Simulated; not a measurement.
**Au/1 ML Co on Au(111), hcp site, 2 substrate layers, relaxed: exchange against strain, a fit and a prediction**

How does one exchange coupling of Au/1 ML Co on Au(111), hcp site, 2 substrate layers, relaxed follow strain? One row of the series is withheld as a test of the fit.

Main program and level: unnamed code; PBE; plane-wave spin-polarised DFT, collinear, PAW, exchange couplings from one run's states; PAW set soft_1.

In doubt: couplings from runs with rigid moments are approximate, which bears on exchange couplings and what follows from them; warnings of the run leave room for a lower electronic state (in some of the runs), so energies may not be the lowest and differences between runs may mislead.

### 1. The starting structure

The cell holds 4 atoms: 3 Au and 1 Co. Its edges and angles: a = 2.878 Å, b = 2.878 Å, c = 20.578 Å, α = 90.0°, β = 90.0°, γ = 120.0°. Relaxed from a cell built as: pseudomorphic film on a typed substrate lattice, hard-sphere layer spacings, unrelaxed, 14 A of vacuum. Vacuum lies along c.

### 2. The reference run

The input, input.yaml:

```yaml
crystal:
  lattice:
    - [2.87792491, -2.9e-07, 0.0]
    - [-1.4389622, 2.49235622, 0.0]
    - [0.0, 0.0, 20.578149]
  atoms:
    - { symbol: Au, position: [0.0, 0.0, 0.33303085] }
    - { symbol: Au, position: [0.66666667, 0.33333333, 0.45656933] }
    - { symbol: Co, position: [0.0, 0.0, 0.55936469], spin: 1.9 }
    - { symbol: Au, position: [0.66666667, 0.33333333, 0.66248613] }
magnetization:
  spin_polarized: true
kpoints:
  mp_grid: { grid: [16, 16, 1] }
  band_path:
    path:
      - [0.0, 0.0, 0.0]
      - [0.5000000007, -1.0e-10, 0.0]
      - [0.3333333338, 0.3333333328, 0.0]
      - [0.0, 0.0, 0.0]
    npoints: 11
hamiltonian:
  xc: pbe
  pseudopotentials: { kind: paw, paw: { folder: soft_1 } }
scf:
  occupations: { method: fermi_dirac, width: 0.15 }
  lower_state_search: "off"
output:
  write_bands: true
  eigenstates:
    nscf_kmesh: { grid: [22, 22, 1] }
    top_band: c74
    exchange_couplings: { magnetic: [{ species: Co }], moments: rigid }
checkpoint:
  read: ground.run
```

Started as:

```bash
dft run input.yaml --threads 4 --pin off --max-ram 8192MiB --backend cpu --events-out ev --progress --plain --runs-dir out
```

Numbers of over 12 decimals in the logs are rounded to 6 here.

Output:

```text
[...]
k-point 0 ↑: bands = [... 33 lower, 3.3981, 3.3981, 3.7240, 3.7240, 3.9231, 3.9231, 4.6104, 5.9516, ... 6 higher]
  k-point 1 ↑: bands = [... 33 lower, 3.2706, 3.3879, 3.6684, 3.7355, 3.8612, 3.9340, 4.8818, 6.2751, ... 6 higher]
  k-point 2 ↑: bands = [... 33 lower, 3.1314, 3.3611, 3.6065, 3.7720, 3.9151, 3.9622, 5.4296, 7.0289, ... 6 higher]
  k-point 29 ↓: bands = [... 33 lower, 5.0786, 5.5396, 5.6540, 7.9098, 8.6891, 9.3323, 9.7767, 10.4495, ... 6 higher]
[key lines of the parts left out:]
SCF converged after 3 iterations
Magnetization: 1.9538 μB (37.9769 up, 36.0231 down)
Free energy (F): -44578.676938 eV
Fermi energy:    5.636693 eV
```

The job ended after 55 s (4 threads of Intel Xeon Platinum 8223CL at 3.00GHz (Skylake/Cascade Lake), shared host; peak memory 1.3 GiB).

The state is ferromagnetic, the couplings are taken by the formula for rigid moments, and E = −Σ J_ij e_i·e_j over ordered pairs of unit vectors. The series follows the Co–Co pairs at 2.88 Å that are the strongest in this run. The other runs scale the plane of the sheet and the atoms with it by 1 + ε, without relaxing, and converge the same order anew.

### 3. The series

| strain ε (%) | J (meV) | mean-field temperature (K) | largest moment (μB) | cheapest rotation on the mesh | gap |
| --- | --- | --- | --- | --- | --- |
| -4 | 15.39 | 775 | 1.85 | not negative | none |
| -2 | 14.91 | 736 | 1.90 | not negative | none |
| -1 | 14.68 | 720 | 1.92 | not negative | none |
| 0 | 14.43 | 706 | 1.95 | not negative | none |
| +1 | ? | ? | ? | ? | ? |
| +2 | 13.82 | 676 | 1.99 | not negative | none |
| +4 | 13.07 | 640 | 2.02 | not negative | none |

The cheapest rotation is the lowest energy of a small turn of the moments; a negative one marks a state that is not the lowest by its couplings. Wanted: J at strain ε = +1 %.

### 4. The fit

J is a net of several terms, and no law is assured; as a first guess try a power of the distance, |J| ∝ d^(−n), a straight line of ln|J| against ln(1 + ε): ln|J| = a + b ln(1 + ε), with n = −b.

| x = ln(1 + ε) | y = ln\|J\| | x − x̄ | y − ȳ | fit |
| --- | --- | --- | --- | --- |
| -0.04082 | 2.734 | -0.0388 | 0.0691 | 2.743 |
| -0.02020 | 2.702 | -0.0182 | 0.0374 | 2.701 |
| -0.01005 | 2.686 | -0.00804 | 0.0218 | 2.681 |
| 0 | 2.669 | 0.00201 | 0.00465 | 2.661 |
| 0.01980 | 2.626 | 0.0218 | -0.0385 | 2.621 |
| 0.03922 | 2.570 | 0.0412 | -0.0943 | 2.581 |

With x̄ = -0.002009 and ȳ = 2.665, least squares gives b = Σ(x − x̄)(y − ȳ)/Σ(x − x̄)² = -2.023 and a = ȳ − b x̄ = 2.661. At x = 0.009950 the line gives y = 2.640, so J = 14.0 meV.

### 5. Outcome

```json
{
 "J predicted by the fit": "14.0 meV",
 "J of the withheld run": "14.1 meV",
 "mean-field temperature of the withheld run": "691 K",
 "largest moment of the withheld run": "1.97 μB",
 "its cheapest rotation and gap": "not negative, none"
}
```

**Reading.** The fit predicts 14.0 meV, and the withheld run gave 14.1 meV: a miss of under 1 %. The line holds the rows used within 2 % of J. The mean exponent is n = 2.0; between neighbouring rows it runs from 1.5 to 2.9. In 7 of the 7 runs the program gave no Tyablikov temperature (low dimensional).

**Limits.** Computed site moments are counted inside spheres whose size follows the cell. Couplings at rigid moments can miss size and sign. Atoms were strained with the cell and not relaxed. Temperatures are mean-field values for classical spins, which lie above the model's own transition. Against total energies, these couplings put the other orders at 130 meV («antiferro q=(0,1/2,0) +−», self-consistent 142) a magnetic atom above «ferro +» (free energies at a smearing of 0.15 eV; pairs out to 8.6 Å, the last 1 Å of which moves the sums by up to 1.2 meV; q in fractions of the reciprocal vectors of the smallest cell). The program's own search for lower states was off in the run that this rests on.

[Logs and program files are shortened in this print: banners, set-up blocks, solver, clock and traceback lines can be left out without a mark of their own.]

[Logs are printed without paths, hosts, clocks, repeated set-up lines and the standing remarks that a program may print on its own settings, such as how far it seeks lower states.]

[Hosts, paths, dates, database ids (printed as entryN), source tags and the programs' standing remarks are cut or masked in the printed files.]

[Where a cell is said to come from a database of computed structures, the database is the Materials Project.]
